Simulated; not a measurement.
# Lattice dynamics of (BP)2(SiC)1 [001] superlattice, started as zinc blende

Wanted: phonon frequencies of (BP)2(SiC)1 [001] superlattice, started as zinc blende and what follows from them.

Calculated with an electronic-structure code; DFT PBE, scalar-relativistic, plane waves, PAW.

The structure was built from a prototype and need not be the compound's stable phase.

### Step 1. The structure

The structure is orthorhombic, space group Imm2 (No. 44). The conventional cell has a = 3.168 Å, b = 3.168 Å, c = 13.440 Å, α = 90.00°, β = 90.00°, γ = 90.00°. Nearest to B lie 2 P at 1.94 Å and 2 C at 1.94 Å. B has 4 P at 1.94 Å nearest. C has 2 Si at 1.94 Å and 2 B at 1.94 Å nearest. Nearest to P lie 4 B at 1.94 Å. Nearest to P lie 2 Si at 1.94 Å and 2 B at 1.94 Å. Nearest to Si lie 2 C at 1.94 Å and 2 P at 1.94 Å. Farther neighbours are not listed.

### Step 2. Coarse relaxation

A rough relaxation comes first, because large forces or stress need no tight tolerances yet.

Input file input.yaml:

```yaml
crystal:
  lattice:
    - [2.24, 2.24, 0.0]
    - [-2.24, 2.24, 0.0]
    - [2.24, 0.0, 6.72]
  atoms:
    - { symbol: B, position: [0.0, 0.0, 0.0] }
    - { symbol: B, position: [0.333333, 0.666667, 0.333333] }
    - { symbol: C, position: [0.083333, 0.416667, 0.833333] }
    - { symbol: P, position: [0.416667, 0.083333, 0.166667] }
    - { symbol: P, position: [0.75, 0.75, 0.5] }
    - { symbol: Si, position: [0.666667, 0.333333, 0.666667] }
kpoints:
  mp_grid: { grid: [6, 6, 6] }
hamiltonian:
  xc: pbe
scf:
  occupations: { method: gaussian, width: 0.1 }
output:
  forces: true
  stress: true
  eigenvalues: true
relax:
  adjacent_minimum: "off"
  f_tol: 0.05
  max_steps: 80
  cell: { stress_tol: 0.5 }
```

On the command line:

```sh
$ dft run input.yaml --threads 4 --pin off --max-ram 14336MiB --backend cpu --events-out ev --progress --plain --runs-dir out
```

Numbers of over 12 decimals in the logs are rounded to 6 here.

Log:

```text
[...]
- [2.255532, 2.255532, 0]
    - [-2.253602, 2.253602, 0]
    - [2.254567, 0.000964994, 6.842627]
  atoms:
    - { symbol: B, position: [0.00879741, -0.00879741, -0.017595] }
    - { symbol: B, position: [0.340715, 0.659285, 0.318569] }
    - { symbol: C, position: [0.072528, 0.427472, 0.854943] }
    - { symbol: P, position: [0.423821, 0.076179, 0.152358] }
    - { symbol: P, position: [0.758420, 0.741580, 0.483161] }
    - { symbol: Si, position: [0.645718, 0.354282, 0.708564] }
[key lines of the parts left out:]
SCF converged after 6 iterations
Free energy (F): -2710.576347 eV
Fermi energy:    9.900032 eV
P = ⅓ Tr σ = 0.1332 GPa (1.332 kbar)
```

Elapsed: 11 s, on 4 threads of Arm Neoverse V2, shared host; peak memory 0.42 GiB.

Step by step:

| step | energy less that of the first step (eV) | largest force component (eV/Å) | pressure (GPa) | volume (Å³) |
| --- | --- | --- | --- | --- |
| 1 | 0.0000 | 10.6046 | 16.94 | 67.44 |
| 2 | -2.0683 | 2.6830 | 2.70 | 69.17 |
| 3 | -2.2233 | 0.3756 | 0.31 | 69.42 |
| 4 | -2.2542 | 0.0849 | 0.30 | 69.48 |
| 5 | -2.2549 | 0.0461 | 0.07 | 69.56 |
| 6* | -2.2577 | 0.0459 | 0.13 | 69.56 |

Relaxation steps marked * repeat the geometry before them on a plane-wave basis chosen anew for their cell, so energy and pressure can jump there.

The run keeps the 4 symmetry operations that it works with, so distortions that break them were not tested.

| conventional cell, symmetrised | before | after | change |
| --- | --- | --- | --- |
| a (Å) | 3.168 | 3.187 | +0.6 % |
| b (Å) | 3.168 | 3.190 | +0.7 % |
| c (Å) | 13.440 | 13.685 | +1.8 % |
| volume (Å³/atom) | 11.24 | 11.59 | +3.2 % |

The atoms that moved most (Å, as changes of fractional coordinates times the final cell):

| atom | dx | dy | dz | length |
| --- | --- | --- | --- | --- |
| Si6 | 0.000 | 0.000 | 0.287 | 0.287 |
| C3 | 0.000 | 0.000 | 0.148 | 0.148 |
| B1 | 0.000 | 0.000 | -0.120 | 0.120 |
| P5 | 0.000 | 0.000 | -0.115 | 0.115 |
| B2 | 0.000 | 0.000 | -0.101 | 0.101 |
| P4 | 0.000 | 0.000 | -0.098 | 0.098 |

The relaxed structure:

```cif
data_structure
_symmetry_space_group_name_H-M 'P 1'
_symmetry_Int_Tables_number 1
_cell_length_a 3.1898
_cell_length_b 3.1871
_cell_length_c 7.2045
_cell_angle_alpha 102.779
_cell_angle_beta 77.210
_cell_angle_gamma 90.000
_cell_volume 69.56
loop_
_atom_site_label
_atom_site_type_symbol
_atom_site_fract_x
_atom_site_fract_y
_atom_site_fract_z
_atom_site_occupancy
B1 B 0.00880 0.99120 0.98241 1
B2 B 0.34072 0.65928 0.31857 1
C3 C 0.07253 0.42747 0.85494 1
P4 P 0.42382 0.07618 0.15236 1
P5 P 0.75842 0.74158 0.48316 1
Si6 Si 0.64572 0.35428 0.70856 1
```

A gap read on the k-mesh alone can miss the band edges.

This step gave:

```yaml
pressure: 0.1332 GPa
volume_per_atom: 11.59 Å³
gap_on_the_k_mesh: 0.6360 eV
direct_gap_on_mesh: 0.7216 eV
```

In this step the volume went from 11.24 to 11.59 Å³/atom.

### Step 3. Bringing the structure to rest

The cell and atoms are relaxed, since residual forces and stress would shift the frequencies.

Input file input.yaml:

```yaml
crystal:
  lattice:
    - [2.2555317933, 2.2555317933, 0.0]
    - [-2.2536018058, 2.2536018058, 0.0]
    - [2.2545667996, 0.0009649937, 6.8426273657]
  atoms:
    - { symbol: B, position: [0.0087974065, -0.0087974065, -0.017594813] }
    - { symbol: B, position: [0.3407154244, 0.6592845756, 0.3185691512] }
    - { symbol: C, position: [0.0725283352, 0.4274716648, 0.8549433297] }
    - { symbol: P, position: [0.4238211676, 0.0761788324, 0.1523576648] }
    - { symbol: P, position: [0.7584195996, 0.7415804004, 0.4831608009] }
    - { symbol: Si, position: [0.6457180668, 0.3542819332, 0.7085638664] }
kpoints:
  mp_grid: { grid: [8, 8, 8] }
hamiltonian:
  xc: pbe
scf:
  occupations: { method: gaussian, width: 0.02 }
output:
  forces: true
  stress: true
  eigenvalues: true
relax:
  adjacent_minimum: "off"
  f_tol: 0.005
  max_steps: 80
  cell: { stress_tol: 0.05 }
```

Log:

```text
[...]
Crystal: 6 atoms, lattice volume = 69.563 Å³
Basis set: ecut = 420 eV, 1355 PW (Γ), exchange–correlation on 48×48×100 points (8 copies of the dense FFT grid, shifted against one another)
Bands: 18, of which v1, the nominal top of the filled ones, is band 12 counted from 1 (11 counted from 0)
Symmetry: 4 space group operations
[...]
k-points: 95 of 512 (time reversal used)
[...]
- [-2.253238, 2.253238, 1.646471092535706e-11]
    - [2.253272, 3.4102659381228126e-5, 6.852533]
  atoms:
    - { symbol: B, position: [0.00884441, -0.00884441, -0.017689] }
    - { symbol: B, position: [0.340606, 0.659394, 0.318789] }
    - { symbol: C, position: [0.072451, 0.427549, 0.855098] }
    - { symbol: P, position: [0.423799, 0.076201, 0.152402] }
    - { symbol: P, position: [0.758473, 0.741527, 0.483054] }
    - { symbol: Si, position: [0.645827, 0.354173, 0.708346] }
[key lines of the parts left out:]
SCF converged after 8 iterations
Free energy (F): -2710.596121 eV
Fermi energy:    9.897147 eV
P = ⅓ Tr σ = -0.0028 GPa (-0.028 kbar)
```

The job ended after 17 s (4 threads; peak memory 0.49 GiB; 62 s of CPU time).

The steps of the relaxation:

| step | energy less that of the first step (eV) | largest force component (eV/Å) | pressure (GPa) | volume (Å³) |
| --- | --- | --- | --- | --- |
| 1 | 0.0000 | 0.0461 | 0.05 | 69.56 |
| 2 | -0.0001 | 0.0294 | 0.03 | 69.58 |
| 3 | -0.0002 | 0.0192 | 0.02 | 69.58 |
| 4 | -0.0003 | 0.0017 | 0.00 | 69.58 |
| 5* | -0.0003 | 0.0017 | 0.00 | 69.58 |

Relaxation steps marked * repeat the geometry before them on a plane-wave basis chosen anew for their cell, so energy and pressure can jump there.

The run keeps the 4 symmetry operations that it works with, so distortions that break them were not tested.

| conventional cell, symmetrised | before | after | change |
| --- | --- | --- | --- |
| a (Å) | 3.187 | 3.187 | -0.0 % |
| b (Å) | 3.190 | 3.187 | -0.1 % |
| c (Å) | 13.685 | 13.705 | +0.1 % |
| volume (Å³/atom) | 11.59 | 11.60 | +0.0 % |

Final coordinates:

```cif
data_structure
_symmetry_space_group_name_H-M 'P 1'
_symmetry_Int_Tables_number 1
_cell_length_a 3.1867
_cell_length_b 3.1866
_cell_length_c 7.2135
_cell_angle_alpha 102.760
_cell_angle_beta 77.239
_cell_angle_gamma 90.000
_cell_volume 69.58
loop_
_atom_site_label
_atom_site_type_symbol
_atom_site_fract_x
_atom_site_fract_y
_atom_site_fract_z
_atom_site_occupancy
B1 B 0.00884 0.99116 0.98231 1
B2 B 0.34061 0.65939 0.31879 1
C3 C 0.07245 0.42755 0.85510 1
P4 P 0.42380 0.07620 0.15240 1
P5 P 0.75847 0.74153 0.48305 1
Si6 Si 0.64583 0.35417 0.70835 1
```

Numbers from this step:

```
pressure           : -0.002758 GPa
gap on the k-mesh  : 0.6251 eV
volume per atom    : 11.60 Å³
direct gap on mesh : 0.7338 eV
```

In this step the volume went from 11.59 to 11.60 Å³/atom.

### Step 4. Relaxing to small forces for the phonons

Phonons need a cell at rest on their own settings, so the relaxation is repeated with tight tolerances on forces and stress, using the mesh and the filling of the phonon run that follows.

Input file input.yaml:

```yaml
crystal:
  lattice:
    - [2.2533059045, 2.2533059045, 0.0]
    - [-2.2532376991, 2.2532376991, 0.0]
    - [2.2532718018, 3.41027e-05, 6.8525333852]
  atoms:
    - { symbol: B, position: [0.0088444071, -0.0088444071, -0.0176888141] }
    - { symbol: B, position: [0.3406056796, 0.6593943204, 0.3187886408] }
    - { symbol: C, position: [0.0724508247, 0.4275491753, 0.8550983506] }
    - { symbol: P, position: [0.4237990929, 0.0762009071, 0.1524018141] }
    - { symbol: P, position: [0.7584729233, 0.7415270767, 0.4830541535] }
    - { symbol: Si, position: [0.6458270724, 0.3541729276, 0.7083458551] }
kpoints:
  mp_grid: { grid: [8, 8, 8] }
hamiltonian:
  xc: pbe
scf:
  occupations: { method: fixed }
output:
  forces: true
  stress: true
  eigenvalues: true
relax:
  adjacent_minimum: "off"
  f_tol: 0.001
  max_steps: 60
  cell: { stress_tol: 0.01 }
```

Log:

```text
[...]
Crystal: 6 atoms, lattice volume = 69.584 Å³
Basis set: ecut = 420 eV, 1355 PW (Γ), exchange–correlation on 48×48×100 points (8 copies of the dense FFT grid, shifted against one another)
Bands: 18, of which v1, the nominal top of the filled ones, is band 12 counted from 1 (11 counted from 0)
Symmetry: 4 space group operations
[...]
k-points: 95 of 512 (time reversal used)
[...]
- [2.253305, 2.253305, 0]
    - [-2.253141, 2.253141, 0]
    - [2.253223, 8.213845851235797e-5, 6.852645]
  atoms:
    - { symbol: B, position: [0.00884969, -0.00884969, -0.017699] }
    - { symbol: B, position: [0.340606, 0.659394, 0.318788] }
    - { symbol: C, position: [0.072447, 0.427553, 0.855106] }
    - { symbol: P, position: [0.423802, 0.076198, 0.152396] }
    - { symbol: P, position: [0.758472, 0.741528, 0.483057] }
    - { symbol: Si, position: [0.645823, 0.354177, 0.708354] }
[key lines of the parts left out:]
SCF converged after 6 iterations
Free energy (F): -2710.596119 eV
Fermi energy:    9.585537 eV
P = ⅓ Tr σ = 0.0006 GPa (0.006 kbar)
```

The job ended after 12 s (4 threads; peak memory 0.48 GiB; 47 s of CPU time).

Little changed from the start: no atom moved by 0.005 Å and no cell edge by 0.1 %.

This step gave:

```yaml
pressure: 5.69e-4 GPa
gap_on_the_k_mesh: 0.6245 eV
direct_gap_on_mesh: 0.7335 eV
```

The largest force component left is 0.71 meV/Å and the pressure is 0.001 GPa, within the tolerances set. The cell now holds 11.60 Å³/atom.

(Part 1 of 3 ends here.)

[Logs are printed without paths, hosts, clocks, repeated set-up lines and the standing remarks that a program may print on its own settings, such as how far it seeks lower states.]

[Hosts, paths, dates, database ids (printed as entryN), source tags and the programs' standing remarks are cut or masked in the printed files.]
